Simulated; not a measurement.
# SnGe monolayer under biaxial strain in the plane of the sheet, part 2 of 3

Wanted: the shifts of the zone-centre modes of SnGe monolayer with strain.

DFT PBEsol, scalar-relativistic, plane waves, PAW; PAW set soft_1.

So far: Starting point; Bringing the structure to rest.

## (3) Tight relaxation

Phonons need small forces and stress, so the relaxation is finished with tight tolerances on 9×9×1 k points.

input.yaml

```yaml
crystal:
  lattice:
    - [4.299552557, 0.0, 0.0]
    - [-2.1497762785, 3.7235217393, 0.0]
    - [0.0, 0.0, 25.3]
  atoms:
    - { symbol: Ge, position: [0.3333333333, 0.6666666667, 0.410026041] }
    - { symbol: Sn, position: [0.6666666667, 0.3333333333, 0.380487793] }
  periodic: [true, true, false]
kpoints:
  mp_grid: { grid: [9, 9, 1] }
hamiltonian:
  xc: pbesol
  pseudopotentials: { kind: paw, paw: { folder: soft_1 }, xc_functional: pbe }
scf:
  occupations: { method: gaussian, width: 0.01 }
output:
  forces: true
  stress: true
  eigenvalues: true
  write_density: true
  write_potential: true
  elf: true
  volumetric_format: npy
relax:
  adjacent_minimum: "off"
  f_tol: 0.001
  max_steps: 60
  cell: { stress_2d_tol: 0.002 }
```

Run with:

```sh
dft run input.yaml --threads 4 --pin off --max-ram 16384MiB --backend cpu --events-out ev --progress --plain --runs-dir out
```

Numbers of over 12 decimals in the logs are rounded to 6 here.

What it wrote:

```text
[...]
Crystal: 2 atoms, lattice volume = 405.040 Å³
Basis set: ecut = 420 eV, 7903 PW (Γ), exchange–correlation on 60×60×360 points (8 copies of the dense FFT grid, shifted against one another)
Bands: 18, of which v1, the nominal top of the filled ones, is band 14 counted from 1 (13 counted from 0)
Symmetry: 6 space group operations
[...]
k-points: 12 of 81 (time reversal used)
[...]
k-point 11: bands = [... 10 lower, -12.4735, -11.5765, -7.7406, -4.5207, -4.3037, -0.3662, 1.1136, 1.1809]
--- Relaxed structure (2 steps of the walk, 2 accepted, 1 SCFs on fresh bases) ---
[...]
cell:  # Å, volume = 405.0380 Å³
    - [4.299543, 0, 0]
    - [-2.149772, 3.723514, 0]
    - [0, 0, 25.3]
  atoms:
    - { symbol: Ge, position: [0.333333, 0.666667, 0.410037] }
    - { symbol: Sn, position: [0.666667, 0.333333, 0.380477] }
[key lines of the parts left out:]
SCF converged after 11 iterations
Free energy (F): -10202.176143 eV
Fermi energy:    -4.412238 eV
P = ½ c Tr σ = 0.0002 N/m
```

Elapsed: 11 s, on 4 threads of Arm Neoverse V1, shared host; peak memory 0.66 GiB.

Little changed from the start: no atom moved by 0.005 Å and no cell edge by 0.1 %.

Valence density in the ac plane at fractional y = 0.333, with atoms of Sn within 0.2 Å of it. It is the smooth field of the valence electrons, not physical close to the nuclei.

Ten steps, logarithmic in the rise over the least value, from '0' (0.00 × 1e0 e/Å³) to '9' (7.76 × 1e0 e/Å³), each cell a mean:
```
00000000000000
00000000000000
00000000000000
00000000000000
00000000000000
00000000000000
00000000000000
00000000000000
00000000000000
00000000000000
00000000000000
00000000000000
00000000000000
11221122222221
22222347999753
11111235777532
00000000111000
00000000000000
00000000000000
00000000000000
00000000000000
00000000000000
00000000000000
00000000000000
```
Columns run along a (4.3 Å), rows up along c (25.3 Å). Atoms in or near the plane, at fractional coordinates: Sn at (0.67, 0.38).

Electrostatic potential energy in the ac plane at fractional y = 0.333, with atoms of Sn within 0.2 Å of it. With pseudopotentials it is smooth inside the atoms' cores, unlike the true potential.

Ten even steps from '_' (-13 eV) to '@' (0 eV), each cell a mean:
```
@@@@@@@@@@@@@@@@@@@@@@@@@@@@
@@@@@@@@@@@@@@@@@@@@@@@@@@@@
@@@@@@@@@@@@@@@@@@@@@@@@@@@@
@@@@@@@@@@@@@@@@@@@@@@@@@@@@
@@@@@@@@@@@@@@@@@@@@@@@@@@@@
@@@@@@@@@@@@@@@@@@@@@@@@@@@@
@@@@@@@@@@@@@@@@@@@@@@@@@@@@
@@@@@@@@@@@@@@@@@@@@@@@@@@@@
@@@@@@@@@@@@@@@@@@@@@@@@@@@@
@@@@@@@@@@@@@@@@@@@@@@@@@@@@
@@@@@@@@@@@@@@@@@@@@@@@@@@@@
@@@@@@@@@@@@@@@@@@@@@@@@@@@@
@@@@@@@@@@@@@@@@@@@@@@@@@@@@
%%############++======++####
**********==____--**==____--
%%%%@@@@%%**--..........::++
@@@@@@@@@@@@@@%%%%%%%%%%%%@@
@@@@@@@@@@@@@@@@@@@@@@@@@@@@
@@@@@@@@@@@@@@@@@@@@@@@@@@@@
@@@@@@@@@@@@@@@@@@@@@@@@@@@@
@@@@@@@@@@@@@@@@@@@@@@@@@@@@
@@@@@@@@@@@@@@@@@@@@@@@@@@@@
@@@@@@@@@@@@@@@@@@@@@@@@@@@@
@@@@@@@@@@@@@@@@@@@@@@@@@@@@
```
Columns run along a (4.3 Å; values clipped at the 3rd and 97th percentile), rows up along c (25.3 Å). Atoms in or near the plane, at fractional coordinates: Sn at (0.67, 0.38).

ELF in the ac plane at fractional y = 0.333, with atoms of Sn within 0.2 Å of it. It is the smooth field of the valence electrons, not physical close to the nuclei.

Ten even steps from '_' (0.00) to '@' (0.52), each cell a mean:
```
____________________________
____________________________
____________________________
____________________________
____________________________
____________________________
____________________________
____________________________
____________________________
____________________________
____________________________
____________________________
--==++====--::::........::::
@@@@@@@@@@%%##++++====++**%%
@@%%##%%@@@@**--..__..--++%%
%%++--==##@@%%**++====**%%@@
--......::++##%%@@@@@@@@##++
______________....::::....__
____________________________
____________________________
____________________________
____________________________
____________________________
____________________________
```
Columns run along a (4.3 Å), rows up along c (25.3 Å). Atoms in or near the plane, at fractional coordinates: Sn at (0.67, 0.38).

The largest force component left is 0.75 meV/Å, within the tolerances set.

## (4) Modes at rest

Phonons follow from the second derivative of the energy, found here by linear response.

The modes at rest are the reference of the series.

input.yaml, the sections that differ from step 3:

```yaml
crystal:
  lattice:
    - [4.2995433708, 0.0, 0.0]
    - [-2.1497716854, 3.7235137838, 0.0]
    - [0.0, 0.0, 25.3]
  atoms:
    - { symbol: Ge, position: [0.3333333333, 0.6666666667, 0.4100368925] }
    - { symbol: Sn, position: [0.6666666667, 0.3333333333, 0.3804769415] }
  periodic: [true, true, false]
output:
  eigenvalues: true
phonons:
  method: dfpt
# kpoints, hamiltonian, scf: as in step 3
# relax: removed
```

What it wrote:

```text
[...]
Crystal: 2 atoms, lattice volume = 405.038 Å³
Basis set: ecut = 420 eV, 7903 PW (Γ), exchange–correlation on 60×60×360 points (8 copies of the dense FFT grid, shifted against one another)
Bands: 18, of which v1, the nominal top of the filled ones, is band 14 counted from 1 (13 counted from 0)
Symmetry: 6 space group operations
k-points: 25 of 81 (irreducible under 2 space group operations, time reversal used)
[...]
SCF iter  11: F=-10202.176143 eV  HF=-10202.176143 eV  |F-HF|=6.55e-11  |Δ(HF+E_count)|=  3.13e-10  Δρ=1.48e-8  dr2=6.18e-13  ethr=1.00e-12  ⟨swp⟩=11.8  Hψ=2887  notcnv=0
SCF 1 converged in 11 iterations: F = -10202.176143 eV  dr2 = 6.18e-13
[...]
DFPT response loops at Γ: preconditioner auto → none (the input reference at scf.mixing.eps_inf says where Resta's filter doesn't serve); β = 0.50; Broyden in place of MSR1
SCF converged after 11 iterations
Free energy (F): -10202.176143 eV
[...]
Internal energy: -10202.176143 eV  (E = F + TS)
E sigma→0 (E₀):  -10202.176143 eV
Fermi energy:    -4.412238 eV
[...]
--- Band table (eV; the first three rows and the last of 25) ---
  k-point 0: bands = [... 10 lower, -14.8322, -7.7243, -4.7224, -4.7224, -4.0279, -2.1616, -0.7518, -0.7518]
  k-point 1: bands = [... 10 lower, -14.7107, -7.8588, -5.8297, -4.9722, -2.9388, -2.1133, -0.8737, -0.3076]
  k-point 2: bands = [... 10 lower, -14.3525, -8.6722, -6.3243, -5.4665, -2.7005, -2.1622, -0.3012, 0.3112]
  k-point 24: bands = [... 10 lower, -13.4579, -10.3598, -6.9733, -5.6376, -3.1421, -0.6374, -0.2294, 0.5343]
--- Phonons (Γ-DFPT): 4 representative perturbations + reference, on 25 of 81 k-points (Σ response iterations 14) ---
  k mesh reduced under 2 symmetry operations, with k and −k counted as one. Each operation leaves every solved perturbation unchanged. A smaller set is not used because it would not reduce the number of displacements times k-points to solve
  ASR residual: 6.466e-5 → 0.000e0 eV/Å²; symmetrization residual: 1.856e-5 eV/Å²
  ASR residual per site (eV/Å²): 3.08e-5 6.47e-5
  Γ frequencies (cm⁻¹): 0.00 0.00 0.00 142.59 235.22 235.22
  non-analytic LO–TO correction: not included (Born effective charges unavailable; polar crystals: no LO–TO splitting at Γ)
```

Elapsed: 26 s, on 4 threads; peak memory 1.2 GiB.

Reading the cycles: dr2 is the Hartree energy of the density residual (eV), the measure of convergence; HF is the Harris–Foulkes estimate of the energy, which meets the free energy F at convergence.

Numbers from this step:

```
sum-rule residual before enforcement                    : 6.47e-5 eV/Å²
point group                                             : 3m
highest optical mode at the zone centre (no LO-TO term) : 235.2 cm⁻¹
lowest optical zone-centre mode                         : 142.6 cm⁻¹
```

Without the LO-TO term. Patterns of degenerate modes are one choice out of their space. The modes at Γ (shares of kinetic energy by element, %):

```tsv
mode	frequency (cm⁻¹)	symmetry	Ge %	Sn %
1	0.0	acoustic	38	62
2	0.0	acoustic	38	62
3	0.0	acoustic	38	62
4	142.6	A1	62	38
5	235.2	E	62	38
6	235.2	E	62	38
```

Displacements in mode 4 (142.6 cm⁻¹), the largest set to 1:
```
Ge1  0.00  0.00  1.00
Sn2  0.00  0.00 -0.61
```

Displacements in mode 6 (235.2 cm⁻¹), the largest set to 1:
```
Ge1  1.00  0.00  0.00
Sn2 -0.61  0.00  0.00
```

Before it was imposed, the acoustic sum rule was missed by 6.5e-5 eV/Å². Small misses are needed for a sound result but don't prove that mesh and cutoff are converged. The lowest optical mode is real, 143 cm⁻¹.

## (5) A member of the series: biaxial strain of +2 % in the plane of the sheet

The cell takes a biaxial strain of +2 % in the plane of the sheet. The cell is held, and the atoms relax in it.

input.yaml, the sections that differ from step 4:

```yaml
crystal:
  lattice:
    - [4.3855342382, 0.0, 0.0]
    - [-2.1927671191, 3.7979840594, 0.0]
    - [0.0, 0.0, 25.3]
  atoms:
    - { symbol: Ge, position: [0.3333333333, 0.6666666667, 0.4096941457] }
    - { symbol: Sn, position: [0.6666666667, 0.3333333333, 0.3808196883] }
  periodic: [true, true, false]
output:
  forces: true
  stress: true
  eigenvalues: true
relax:
  adjacent_minimum: "off"
  f_tol: 0.001
  max_steps: 60
# kpoints, hamiltonian, scf: as in step 4
# phonons: removed
```

What it wrote:

```text
[...]
--- Relaxed structure (4 steps of the walk, 3 accepted, 0 SCFs on fresh bases) ---
  F+E_penalty+E_count = -10202.15507493 eV   max|allowed force component| = 1.012e-4 eV/Å
  cell:  # Å, volume = 421.4016 Å³
    - [4.385534, 0.0, 0.0]
    - [-2.192767, 3.797984, 0.0]
    - [0.0, 0.0, 25.3]
  atoms:
    - { symbol: Ge, position: [0.333333, 0.666667, 0.409403] }
    - { symbol: Sn, position: [0.666667, 0.333333, 0.381111] }
[key lines of the parts left out:]
SCF converged after 4 iterations
Free energy (F): -10202.155075 eV
Fermi energy:    -4.470319 eV
P = ½ c Tr σ = -1.0086 N/m
```

Elapsed: 12 s, on 4 threads; peak memory 0.67 GiB.

Step by step:

```tsv
step	energy less that of the first step (eV)	largest force component (eV/Å)
1	0.0000	0.0479
2	0.0000	0.0472
3	-0.0004	0.0001
4	-0.0004	0.0001
```

Relaxation step 2 was tried and not accepted.

The run keeps the 6 symmetry operations that it works with, so distortions that break them were not tested.

The relaxed structure:

```xyz
2
Lattice="4.3855 0.0000 0.0000 -2.1928 3.7980 0.0000 0.0000 0.0000 25.3000" Properties=species:S:1:pos:R:3
Ge    0.0000    2.5320   10.3579
Sn    2.1928    1.2660    9.6421
```

Numbers from this step:

```
gap on the k-mesh : 0.08260 eV
area per atom     : 8.328 Å²
```

The largest force component left is 0.10 meV/Å.

## (6) Modes of this member: biaxial strain of +2 % in the plane of the sheet

The zone-centre modes follow for biaxial strain of +2 % in the plane of the sheet.

input.yaml, the sections that differ from step 5:

```yaml
crystal:
  lattice:
    - [4.3855342382, 0.0, 0.0]
    - [-2.1927671191, 3.7979840594, 0.0]
    - [0.0, 0.0, 25.3]
  atoms:
    - { symbol: Ge, position: [0.3333333333, 0.6666666667, 0.4094029722] }
    - { symbol: Sn, position: [0.6666666667, 0.3333333333, 0.3811108618] }
  periodic: [true, true, false]
output:
  eigenvalues: true
phonons:
  method: dfpt
# kpoints, hamiltonian, scf: as in step 5
# relax: removed
```

What it wrote:

```text
[...]
Crystal: 2 atoms, lattice volume = 421.402 Å³
Basis set: ecut = 420 eV, 8323 PW (Γ), exchange–correlation on 60×60×360 points (8 copies of the dense FFT grid, shifted against one another)
Bands: 18, of which v1, the nominal top of the filled ones, is band 14 counted from 1 (13 counted from 0)
Symmetry: 6 space group operations
k-points: 25 of 81 (irreducible under 2 space group operations, time reversal used)
[...]
SCF iter  11: F=-10202.155075 eV  HF=-10202.155075 eV  |F-HF|=1.69e-10  |Δ(HF+E_count)|=  4.35e-10  Δρ=1.98e-8  dr2=1.58e-12  ethr=1.00e-12  ⟨swp⟩=11.4  Hψ=2828  notcnv=0
SCF 1 converged in 11 iterations: F = -10202.155075 eV  dr2 = 1.58e-12
[...]
SCF converged after 11 iterations
Free energy (F): -10202.155075 eV
[...]
Internal energy: -10202.155075 eV  (E = F + TS)
E sigma→0 (E₀):  -10202.155075 eV
Fermi energy:    -4.470296 eV
[...]
--- Band table (eV; the first three rows and the last of 25) ---
  k-point 0: bands = [... 10 lower, -14.6848, -7.7057, -4.8863, -4.8863, -4.4294, -2.0988, -0.9548, -0.9548]
  k-point 1: bands = [... 10 lower, -14.5699, -7.9083, -5.9122, -5.1164, -3.3074, -2.0769, -1.0748, -0.5327]
  k-point 2: bands = [... 10 lower, -14.2314, -8.7987, -6.2562, -5.5763, -2.9373, -2.1930, -0.5157, 0.2723]
  k-point 24: bands = [... 10 lower, -13.3896, -10.4326, -6.9676, -5.5787, -3.1822, -1.0136, -0.3766, 0.4626]
[...]
ASR residual: 5.078e-5 → 0.000e0 eV/Å²; symmetrization residual: 2.064e-5 eV/Å²
  ASR residual per site (eV/Å²): 1.48e-5 5.08e-5
  Γ frequencies (cm⁻¹): 0.00 0.00 0.00 139.22 220.48 220.48
[...]
```

The job ended after 32 s (4 threads; peak memory 1.2 GiB).

This step gave:

| Quantity | Value |
| --- | --- |
| sum-rule residual before enforcement | 5.08e-5 eV/Å² |
| highest optical mode at the zone centre (no LO-TO term) | 220.5 cm⁻¹ |
| lowest optical zone-centre mode | 139.2 cm⁻¹ |

Without the LO-TO term. Patterns of degenerate modes are one choice out of their space. Modes at Γ, with each element's share of the kinetic energy:

```tsv
mode	frequency (cm⁻¹)	symmetry	Ge %	Sn %
1	0.0	acoustic	38	62
2	0.0	acoustic	38	62
3	0.0	acoustic	38	62
4	139.2	A1	62	38
5	220.5	E	62	38
6	220.5	E	62	38
```

The lowest optical mode is real, 139 cm⁻¹, and the highest lies at 220.5 cm⁻¹.

Between step 4 and this run (strain 2 %) the value for the highest optical mode at the zone centre (no LO-TO term) moves from 235 cm⁻¹ to 220 cm⁻¹ (-6 %).

[end of part 2 of 3]

[Logs are printed without paths, hosts, clocks, repeated set-up lines and the standing remarks that a program may print on its own settings, such as how far it seeks lower states.]

[Hosts, paths, dates, database ids (printed as entryN), source tags and the programs' standing remarks are cut or masked in the printed files.]
